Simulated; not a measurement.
# B on Hf(0001): change of the work function, part 3 of 4

Wanted: Δφ(θ) for B/Hf(0001), starting from the fcc site.

Plane-wave DFT, PBE, built-in PAW.

So far, work function, upper face (eV): step 2 (the clean slab) 4.33; step 3 (37 atoms, coverage 0.111 ML, cell 3x3) 4.61.

## Step 4: The covered slab, k-mesh 6×6×1, coverage 0.25 ML

System of this step: B/Hf(0001). The cell holds 17 atoms: 16 Hf and 1 B. Its edges and angles: a = 6.400 Å, b = 6.400 Å, c = 27.475 Å, α = 90.0°, β = 90.0°, γ = 60.0°. Vacuum lies along c.

Another coverage, to see how the dipoles act on each other as their distance changes.

input.yaml reads:

```yaml
crystal:
  lattice:
    - [6.4, 0.0, 0.0]
    - [3.2, 5.5425625842, 0.0]
    - [0.0, 0.0, 27.4746097439]
  atoms:
    - { symbol: Hf, position: [0.3333333333, 0.3333333333, 0.3275751715] }
    - { symbol: Hf, position: [0.0, 0.0, 0.4197038687] }
    - { symbol: Hf, position: [0.3333333333, 0.3333333333, 0.5157783203] }
    - { symbol: Hf, position: [0.0, 0.0, 0.6023822176] }
    - { symbol: Hf, position: [0.3333333333, 0.8333333333, 0.3275751715] }
    - { symbol: Hf, position: [0.0, 0.5, 0.4197038687] }
    - { symbol: Hf, position: [0.3333333333, 0.8333333333, 0.5157783203] }
    - { symbol: Hf, position: [0.0, 0.5, 0.6023822176] }
    - { symbol: Hf, position: [0.8333333333, 0.3333333333, 0.3275751715] }
    - { symbol: Hf, position: [0.5, 0.0, 0.4197038687] }
    - { symbol: Hf, position: [0.8333333333, 0.3333333333, 0.5157783203] }
    - { symbol: Hf, position: [0.5, 0.0, 0.6023822176] }
    - { symbol: Hf, position: [0.8333333333, 0.8333333333, 0.3275751715] }
    - { symbol: Hf, position: [0.5, 0.5, 0.4197038687] }
    - { symbol: Hf, position: [0.8333333333, 0.8333333333, 0.5157783203] }
    - { symbol: Hf, position: [0.5, 0.5, 0.6023822176] }
    - { symbol: B, position: [0.1666666667, 0.1666666667, 0.6724248285] }
kpoints:
  mp_grid: { grid: [6, 6, 1] }
hamiltonian:
  xc: pbe
scf:
  occupations: { method: fermi_dirac, width: 0.1 }
  convergence: { dr2_threshold: 1.0e-08 }
efield:
  axis: 3
  dipole_correction: true
  ramp_position: 0.97
  ramp_width: 0.06
relax:
  f_tol: 0.02
  max_steps: 60
  constraints: [{ sites: [0, 1, 4, 5, 8, 9, 12, 13] }]
output:
  dos: { projected: true, e_range: [-8, 4] }
  write_potential: true
  write_density: true
  volumetric_format: npy
  elf: true
```

Launch:

```
$ dft run input.yaml --threads 4 --pin off --max-ram 16384MiB --backend cpu --events-out ev --progress --plain --runs-dir out
```

Numbers of over 12 decimals in the logs are rounded to 6 here.

Output:

```text
[...]
Crystal: 17 atoms, lattice volume = 974.590 Å³
Basis set: ecut = 420 eV, 19063 PW (Γ), exchange–correlation on 90×90×384 points (8 copies of the dense FFT grid, shifted against one another)
Bands: 252, of which v1, the nominal top of the filled ones, is band 210 counted from 1 (209 counted from 0)
Symmetry: 6 space group operations
[...]
k-points: 7 of 36 (time reversal used)
[...]
SCF iter   1: F=—  HF=-251688.111614 eV  |F-HF|=—  |Δ(HF+E_count)|=         —  Δρ=5.60e-3  dr2=8.85e0  ethr=1.77e-3  p=-0.175 e·Å  D=-3.26e-2 V/Å  ΔV_dip=0.89 eV  dr2_dipole=2.27e0  V_vac-E_F(+/−)=5.37/4.48 eV  ⟨swp⟩=6.0  Hψ=5806  notcnv=0  defer=11
[...]
SCF iter  12: F=-251687.942329 eV  HF=-251687.942329 eV  |F-HF|=3.26e-9  |Δ(HF+E_count)|=   1.63e-8  Δρ=2.21e-7  dr2=7.90e-10  ethr=2.39e-12  p=-0.164 e·Å  D=-3.05e-2 V/Å  ΔV_dip=0.84 eV  dr2_dipole=2.00e-12  V_vac-E_F(+/−)=5.21/4.37 eV  ⟨swp⟩=8.6  Hψ=14155  notcnv=0
SCF 1 converged in 12 iterations: F = -251687.942329 eV  dr2 = 7.90e-10
[...]
relax step   1: F+E_penalty+E_count = -251687.94232926 eV  Δ(F+E_penalty+E_count) = +0.000e0 eV  max|allowed force component| = 2.678e0 eV/Å  Δτ_max = 0.0000 Å  (12 SCF iters, accepted)
[...]
SCF iter  11: F=-251688.696482 eV  HF=-251688.696482 eV  |F-HF|=2.24e-8  |Δ(HF+E_count)|=   3.65e-8  Δρ=4.80e-7  dr2=3.01e-9  ethr=2.39e-12  p=-0.161 e·Å  D=-3.00e-2 V/Å  ΔV_dip=0.82 eV  dr2_dipole=1.09e-10  V_vac-E_F(+/−)=5.19/4.36 eV  ⟨swp⟩=16.9  Hψ=16100  notcnv=0
SCF 2 converged in 11 iterations: F = -251688.696482 eV  dr2 = 3.01e-9
[...]
relax step   2: F+E_penalty+E_count = -251688.69648161 eV  Δ(F+E_penalty+E_count) = -7.542e-1 eV  max|allowed force component| = 1.930e0 eV/Å  Δτ_max = 0.1950 Å  (11 SCF iters, accepted)
[...]
SCF iter  11: F=-251688.912846 eV  HF=-251688.912846 eV  |F-HF|=1.51e-9  |Δ(HF+E_count)|=   8.79e-9  Δρ=2.52e-7  dr2=9.39e-10  ethr=1.00e-12  p=-0.137 e·Å  D=-2.54e-2 V/Å  ΔV_dip=0.70 eV  dr2_dipole=5.71e-13  V_vac-E_F(+/−)=5.07/4.37 eV  ⟨swp⟩=15.9  Hψ=15044  notcnv=0
SCF 3 converged in 11 iterations: F = -251688.912846 eV  dr2 = 9.39e-10
[...]
relax step   3: F+E_penalty+E_count = -251688.91284559 eV  Δ(F+E_penalty+E_count) = -2.164e-1 eV  max|allowed force component| = 1.463e0 eV/Å  Δτ_max = 0.2000 Å  (11 SCF iters, accepted)
[...]
relax step   4: F+E_penalty+E_count = -251689.06236376 eV  Δ(F+E_penalty+E_count) = -1.495e-1 eV  max|allowed force component| = 4.408e-1 eV/Å  Δτ_max = 0.1948 Å  (11 SCF iters, accepted)
[...]
relax step   5: F+E_penalty+E_count = -251689.08290720 eV  Δ(F+E_penalty+E_count) = -2.054e-2 eV  max|allowed force component| = 1.352e-1 eV/Å  Δτ_max = 0.0606 Å  (11 SCF iters, accepted)
SCF iter   1: F=—  HF=-251689.095957 eV  |F-HF|=—  |Δ(HF+E_count)|=         —  Δρ=1.19e-3  dr2=1.07e-1  ethr=2.56e-4  p=-0.117 e·Å  D=-2.17e-2 V/Å  ΔV_dip=0.60 eV  dr2_dipole=1.05e-2  V_vac-E_F(+/−)=4.97/4.37 eV  ⟨swp⟩=2.1  Hψ=2461  notcnv=0  defer=42
[...]
SCF iter  10: F=-251689.089098 eV  HF=-251689.089098 eV  |F-HF|=1.48e-9  |Δ(HF+E_count)|=   7.01e-9  Δρ=2.90e-7  dr2=2.89e-9  ethr=2.39e-12  p=-0.116 e·Å  D=-2.16e-2 V/Å  ΔV_dip=0.59 eV  dr2_dipole=4.88e-10  V_vac-E_F(+/−)=4.97/4.37 eV  ⟨swp⟩=10.4  Hψ=12408  notcnv=0
SCF 6 converged in 10 iterations: F = -251689.089098 eV  dr2 = 2.89e-9
relax step   6: F+E_penalty+E_count = -251689.08909815 eV  Δ(F+E_penalty+E_count) = -6.191e-3 eV  max|allowed force component| = 1.104e-2 eV/Å  Δτ_max = 0.0200 Å  (10 SCF iters, accepted)
[...]
SCF converged after 10 iterations
Free energy (F): -251689.089098 eV
[...]
Internal energy: -251688.342916 eV  (E = F + TS)
E sigma→0 (E₀):  -251688.716007 eV
Entropy (-TS):   -0.746183 eV (-43.893 meV/atom)
Fermi energy:    4.518482 eV
Dipole field:    D = -0.021633 V/Å  (p = -0.116515 e·Å, saw-weighted, corrected)
Work function:   Φ+ = 4.9658 eV   Φ− = 4.3715 eV
[...]
--- Forces (eV/Å), atoms counted from 1 ---
  atom   1  Hf    -0.01784336    -0.01030187     0.64442989
  atom   2  Hf    -0.00666934    -0.00385055    -0.64208437
  atom   3  Hf    -0.00720145    -0.00415776     0.00396802
  atom   4  Hf    -0.00955908    -0.00551894     0.00136721
  atom   5  Hf     0.00000000     0.02060374     0.64442989
  atom   6  Hf    -0.00000000     0.00770109    -0.64208437
  atom   7  Hf     0.00000000     0.00831552     0.00396802
  atom   8  Hf    -0.00000000     0.01103788     0.00136721
  atom   9  Hf     0.01784336    -0.01030187     0.64442989
  atom  10  Hf     0.00666934    -0.00385055    -0.64208437
  atom  11  Hf     0.00720145    -0.00415776     0.00396802
  atom  12  Hf     0.00955908    -0.00551894     0.00136721
  atom  13  Hf     0.00000000    -0.00000000     0.59764719
  atom  14  Hf    -0.00000000     0.00000000    -0.61658891
  atom  15  Hf     0.00000000    -0.00000000     0.00242613
  atom  16  Hf     0.00000000    -0.00000000    -0.00508244
  atom  17  B      0.00000000     0.00000000    -0.00140823
  max |Σ_I F_I| component: 3.60e-5 eV/Å
--- Band table (eV; the first three rows and the last of 7) ---
  k-point 0: bands = [... 206 lower, 4.8167, 4.8194, 4.8194, 4.9237, 5.2231, 5.2663, 5.2663, 5.3820, ... 38 higher]
  k-point 1: bands = [... 206 lower, 4.6771, 4.7245, 4.7395, 4.8186, 5.0524, 5.0891, 5.1335, 5.2482, ... 38 higher]
  k-point 2: bands = [... 206 lower, 4.3076, 4.4470, 4.4760, 4.5221, 4.6789, 4.7800, 4.8418, 4.9077, ... 38 higher]
  k-point 6: bands = [... 206 lower, 4.0696, 4.0879, 4.1189, 4.2769, 4.4153, 4.4467, 4.5109, 4.5824, ... 38 higher]
--- Relaxed structure (6 steps of the walk, 6 accepted, 0 SCFs on fresh bases) ---
  F+E_penalty+E_count = -251689.08909815 eV   max|allowed force component| = 1.104e-2 eV/Å
  atoms:
    - { symbol: Hf, position: [0.333333, 0.333333, 0.327575] }
    - { symbol: Hf, position: [2.66671216701714e-17, 2.66671216701714e-17, 0.419704] }
    - { symbol: Hf, position: [0.337232, 0.337232, 0.516170] }
    - { symbol: Hf, position: [-0.00235431, -0.00235431, 0.603600] }
    - { symbol: Hf, position: [0.333333, 0.833333, 0.327575] }
    - { symbol: Hf, position: [5.551115123125783e-17, 0.5, 0.419704] }
    - { symbol: Hf, position: [0.337232, 0.825535, 0.516170] }
    - { symbol: Hf, position: [-0.00235431, 0.504709, 0.603600] }
    - { symbol: Hf, position: [0.833333, 0.333333, 0.327575] }
    - { symbol: Hf, position: [0.5, 2.66671216701714e-17, 0.419704] }
    - { symbol: Hf, position: [0.825535, 0.337232, 0.516170] }
    - { symbol: Hf, position: [0.504709, -0.00235431, 0.603600] }
    - { symbol: Hf, position: [0.833333, 0.833333, 0.327575] }
    - { symbol: Hf, position: [0.5, 0.5, 0.419704] }
    - { symbol: Hf, position: [0.833333, 0.833333, 0.512643] }
    - { symbol: Hf, position: [0.5, 0.5, 0.607636] }
    - { symbol: B, position: [0.166667, 0.166667, 0.649838] }
```

Run time: 8.5 min. Hardware: 4 threads of Arm Neoverse V1, shared host; peak memory 5.4 GiB; 34 min of CPU time.

The steps of the relaxation:

```
step  energy less that of the first step (eV)  largest force component (eV/Å)
   1                                   0.0000                          2.6785
   2                                  -0.7542                          1.9301
   3                                  -0.9705                          1.4626
   4                                  -1.1200                          0.4408
   5                                  -1.1406                          0.1352
   6                                  -1.1468                          0.0110
```

The run keeps the 6 symmetry operations that it works with, so distortions that break them were not tested.

The atoms that moved most (Å):

```
atom      dx      dy      dz  length
 B17   0.000   0.000  -0.621   0.621
Hf16   0.000   0.000   0.144   0.144
Hf15   0.000   0.000  -0.086   0.086
 Hf7   0.000  -0.043   0.011   0.045
Hf11  -0.037   0.022   0.011   0.045
 Hf3   0.037   0.022   0.011   0.045
 Hf8   0.000   0.026   0.033   0.042
Hf12   0.023  -0.013   0.033   0.042
```

The relaxed structure:

```cif
data_structure
_symmetry_space_group_name_H-M 'P 1'
_symmetry_Int_Tables_number 1
_cell_length_a 6.4000
_cell_length_b 6.4000
_cell_length_c 27.4746
_cell_angle_alpha 90.000
_cell_angle_beta 90.000
_cell_angle_gamma 60.000
_cell_volume 974.59
loop_
_atom_site_label
_atom_site_type_symbol
_atom_site_fract_x
_atom_site_fract_y
_atom_site_fract_z
_atom_site_occupancy
Hf1 Hf 0.33333 0.33333 0.32758 1
Hf2 Hf 0.00000 0.00000 0.41970 1
Hf3 Hf 0.33723 0.33723 0.51617 1
Hf4 Hf 0.99765 0.99765 0.60360 1
Hf5 Hf 0.33333 0.83333 0.32758 1
Hf6 Hf 0.00000 0.50000 0.41970 1
Hf7 Hf 0.33723 0.82554 0.51617 1
Hf8 Hf 0.99765 0.50471 0.60360 1
Hf9 Hf 0.83333 0.33333 0.32758 1
Hf10 Hf 0.50000 0.00000 0.41970 1
Hf11 Hf 0.82554 0.33723 0.51617 1
Hf12 Hf 0.50471 0.99765 0.60360 1
Hf13 Hf 0.83333 0.83333 0.32758 1
Hf14 Hf 0.50000 0.50000 0.41970 1
Hf15 Hf 0.83333 0.83333 0.51264 1
Hf16 Hf 0.50000 0.50000 0.60764 1
B17 B 0.16667 0.16667 0.64984 1
```

Numbers from this step:

| Quantity | Value |
| --- | --- |
| energy at zero smearing | -251688.7160 eV |
| work function, upper face | 4.966 eV |
| work function, lower face | 4.371 eV |
| dipole along the normal | -0.1165 e·Å |
| step between the vacuum levels | 0.5944 eV |

The density of states has structure finer than the step of the table below, so its rows give means over 0.5 eV, whole bins alone (the curve runs from -8 to 1.98 eV). Peaks (eV: height): -1.56: 38.3, -1.50: 45.1, -1.32: 48.7, -1.11: 50.6, -0.09: 47.9, 1.11: 47.4, 1.80: 67.9.

The density of states by energy, zero at the Fermi level; means over each step:

```
energy (eV)  density of states (states/eV a cell)
       -7.5                                     0
       -7.0                                 0.635
       -6.5                                  1.82
       -6.0                                  3.10
       -5.5                                  1.95
       -5.0                                  2.95
       -4.5                                  3.05
       -4.0                                  5.35
       -3.5                                  6.20
       -3.0                                  11.9
       -2.5                                  13.2
       -2.0                                  12.3
       -1.5                                  17.2
       -1.0                                  22.6
       -0.5                                  18.3
        0.0                                  22.6
        0.5                                  25.2
        1.0                                  25.0
        1.5                                  19.1
```

Projected DOS per atom over height of the atomic layer and energy from the Fermi level. Layers: Hf4 Hf4 Hf4 Hf4 B from below.

Ten even steps from '_' (0.00 states/eV) to '@' (1.91 states/eV), each cell a mean:
```
++******..
++**##**..
@@##**++..
@@****##--
@@++==**==
**====####
##%%@@##**
++======--
::----::..
==++++--::
--------..
::----::..
::::::::__
....______
......____
____..__..
__..______
______..==
______..::
__________
__________
__________
```
Columns: height of the atomic layer (Å) from 9 to 17.9 (not evenly spaced); rows upwards: energy from the Fermi level (eV) from -7.96 to 1.95.

ELF in the ca plane at fractional y = 0.000, with atoms of Hf within 0.2 Å of it. It is the smooth field of the valence electrons, not physical close to the nuclei.

Values, 9 rows by 16 columns, each cell a mean:
```
0.49 0.34 0.76 0.32 0.43 0.51 0.33 0.76 0.33 0.07 0.03 0.00 0.00 0.00 0.00 0.00
0.21 0.30 0.24 0.29 0.19 0.20 0.26 0.24 0.26 0.20 0.03 0.00 0.00 0.00 0.00 0.00
0.20 0.35 0.22 0.33 0.20 0.21 0.30 0.22 0.32 0.24 0.04 0.00 0.00 0.00 0.00 0.00
0.40 0.29 0.66 0.28 0.34 0.40 0.29 0.67 0.27 0.08 0.03 0.00 0.00 0.00 0.00 0.00
0.64 0.42 0.83 0.40 0.59 0.71 0.40 0.83 0.40 0.18 0.08 0.01 0.00 0.00 0.00 0.00
0.30 0.26 0.48 0.25 0.27 0.29 0.26 0.44 0.41 0.63 0.26 0.03 0.00 0.00 0.00 0.00
0.20 0.38 0.23 0.38 0.18 0.20 0.30 0.29 0.75 0.79 0.36 0.04 0.00 0.00 0.00 0.00
0.24 0.26 0.34 0.25 0.21 0.23 0.25 0.32 0.48 0.70 0.30 0.04 0.00 0.00 0.00 0.00
0.59 0.40 0.81 0.37 0.55 0.66 0.38 0.81 0.38 0.27 0.12 0.01 0.00 0.00 0.00 0.00
```
Columns run along c (16.0 Å, from fractional 0.34 to 0.92 of the cell), rows up along a (6.4 Å). Atoms in or near the plane, at fractional coordinates: Hf at (0.42, 0.00), Hf at (0.60, 0.00), Hf at (0.42, 0.50), Hf at (0.60, 0.50).

Electrostatic potential energy in the ca plane at fractional y = 0.000, with atoms of Hf within 0.2 Å of it. With pseudopotentials it is smooth inside the atoms' cores, unlike the true potential.

Ten even steps from '0' (-36 eV) to '9' (9 eV), each cell a mean:
```
99974000158999998730001589999999999999999999
88886311478888888862114789999999999999999999
67888766788876678886567899999999999999999999
57899888898865568888888999999999999999999999
57899888898865568888888999999999999999999999
67888656788876678886557899999999999999999999
88886211478888888862013789999999999999999999
99974000158999998730001589999999999999999999
99973010058999999730100589999999999999999999
89885100268998898751002689999999999999999999
78887534678887788875446899999999999999999999
67888877889876678888788889999999999999999999
56899888899875568898888889999999999999999999
67888877889876678888778889999999999999999999
78887533578887788875346899999999999999999999
89885100268998898741002689999999999999999999
99973010058999999730100589999999999999999999
```
Columns run along c (16.0 Å, from fractional 0.34 to 0.92 of the cell; values clipped at the 3rd and 97th percentile), rows up along a (6.4 Å). Atoms in or near the plane, at fractional coordinates: Hf at (0.42, 0.00), Hf at (0.60, 0.00), Hf at (0.42, 0.50), Hf at (0.60, 0.50).

Valence density in the ca plane at fractional y = 0.000, with atoms of Hf within 0.2 Å of it. It is the smooth field of the valence electrons, not physical close to the nuclei.

Ten steps, logarithmic in the rise over the least value, from '0' (0 e/Å³) to '9' (30 e/Å³), each cell a mean:
```
11113798621111111147996200000000000000000000
11112466411111111125663100000000000000000000
11111122110111111112221000000000000000000000
21111111100122211111110000000000000000000000
21111111100122211111110000000000000000000000
11111122110111111112221000000000000000000000
11112466411111111125664100000000000000000000
11114798621111111147996200000000000000000000
11114899731111111148996300000000000000000000
11113687521011111136774210000000000000000000
11111344210011111113432110000000000000000000
21111111100012211111111111000000000000000000
21111111000112211001111111000000000000000000
21111111100012211111111111000000000000000000
11111344210011111113442110000000000000000000
11113687521011111136875200000000000000000000
11114899731111111148996300000000000000000000
```
Columns run along c (16.0 Å, from fractional 0.34 to 0.92 of the cell), rows up along a (6.4 Å). Atoms in or near the plane, at fractional coordinates: Hf at (0.42, 0.00), Hf at (0.60, 0.00), Hf at (0.42, 0.50), Hf at (0.60, 0.50).

The relaxation took 6 steps and lowered the energy by 1.1 eV; the largest force on the free atoms ends at 0.011 eV/Å.

By hand: a sheet of dipoles makes a step −p/(ε₀A) in the electron's potential. With e/ε₀ = 180.95 V·Å, p = -0.1165 e·Å and A = 35.47 Å², that is −180.95 × (-0.1165) / 35.47 = +0.594 eV, and the two vacuum levels of the run differ by +0.594 eV.

The covered face has 4.97 eV, +0.63 eV against the clean one; the bare back face has moved by -0.01 eV, a measure of how thin the slab is.

(Continued in part 4 of 4.)

[Logs are printed without paths, hosts, clocks, repeated set-up lines and the standing remarks that a program may print on its own settings, such as how far it seeks lower states.]

[Hosts, paths, dates, database ids (printed as entryN), source tags and the programs' standing remarks are cut or masked in the printed files.]

[Maps of the electrostatic potential energy from the program leave out the sawtooth potential of an applied field or a dipole correction, so their vacuum need not be flat; planar profiles and work functions include it.]

[The density of states shown here was stored with 400 of the rows of the run's finer table, so its peaks can read low, often by over a quarter, or be missed, and its means over a window can be off by a tenth or more.]
